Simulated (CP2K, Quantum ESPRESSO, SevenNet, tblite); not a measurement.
# Bulk modulus two ways: random rutile alloy of IrO2 and SiO2 (96 atoms), CP2K double zeta, PBE

The cell holds 96 atoms (24 Si, 64 O and 8 Ir). Recipe: rutile IrO2, 2 x 2 x 4 conventional cells, 24 of 32 Ir sites given to Si at random (x = 0.750), lattice by Vegard's rule (cell 4.259, 4.259, 2.787, 90, 90, 90); every coordinate displaced by a Gaussian of 0.07 Å. Then the atoms were relaxed with SevenNet 0 in the fixed cell.

Calculated with CP2K 2026.2: PBE; DZVP-MOLOPT-SR, GTH-PBE potentials, 600 Ry; k-points Γ. The cell is scaled evenly by ±3 % in volume, with fractional positions held.

```
volume (Å³/atom)  energy less the middle row's (meV/atom)  pressure (GPa)
          8.1729                                   27.024          22.763
          8.4257                                    0.000          11.780
          8.6785                                  -10.925           2.368
```

**Question.** Find the bulk modulus at the middle volume from the pressures and from the energies, and check the printed pressure against the slope of the energy (1 meV/Å³ = 0.16022 GPa).

**Working.**

The step is h = 0.2528 Å³. From pressures: B = −V dP/dV = 8.4257 × (22.763 − (2.368)) / (2 × 0.2528) = 340 GPa.

From energies: B = V d²E/dV² = 8.4257 × (27.024 + (-10.925)) / 0.2528² = 2123 meV/Å³ = 340 GPa.

Slope: P = −dE/dV = −(-10.925 − (27.024)) / (2 × 0.2528) = 75.1 meV/Å³ = 12.03 GPa, against 11.78 GPa printed.

The two moduli agree within 0 %.

A central difference over ±3 % overstates P by about B(1 + B′)(0.03)²/6, some 0.25 GPa for B′ = 4.

Limits: three points, a static cell at zero temperature, the cell shape held; the modulus is that at 11.8 GPa, not at zero pressure.

Wall times in the study that this comes from, which may hold more runs than are used here (Si3IrO8, 96 atoms), on shared hosts:

| program | run | level | k-mesh | basis | hardware | runs | wall time |
| --- | --- | --- | --- | --- | --- | --- | --- |
| CP2K | single point | PBE | 1×1×1 | DZVP-MOLOPT-SR-GTH | 4 MPI ranks of Intel Xeon Platinum 8375C at 2.90GHz (Ice Lake) | 3 | 2.9 min each |

[Logs are printed without paths, hosts, clocks, repeated set-up lines and the standing remarks that a program may print on its own settings, such as how far it seeks lower states.]

[Hosts, paths, dates, database ids (printed as entryN), source tags and the programs' standing remarks are cut or masked in the printed files.]

[This study's Quantum ESPRESSO runs used version 7.5.]
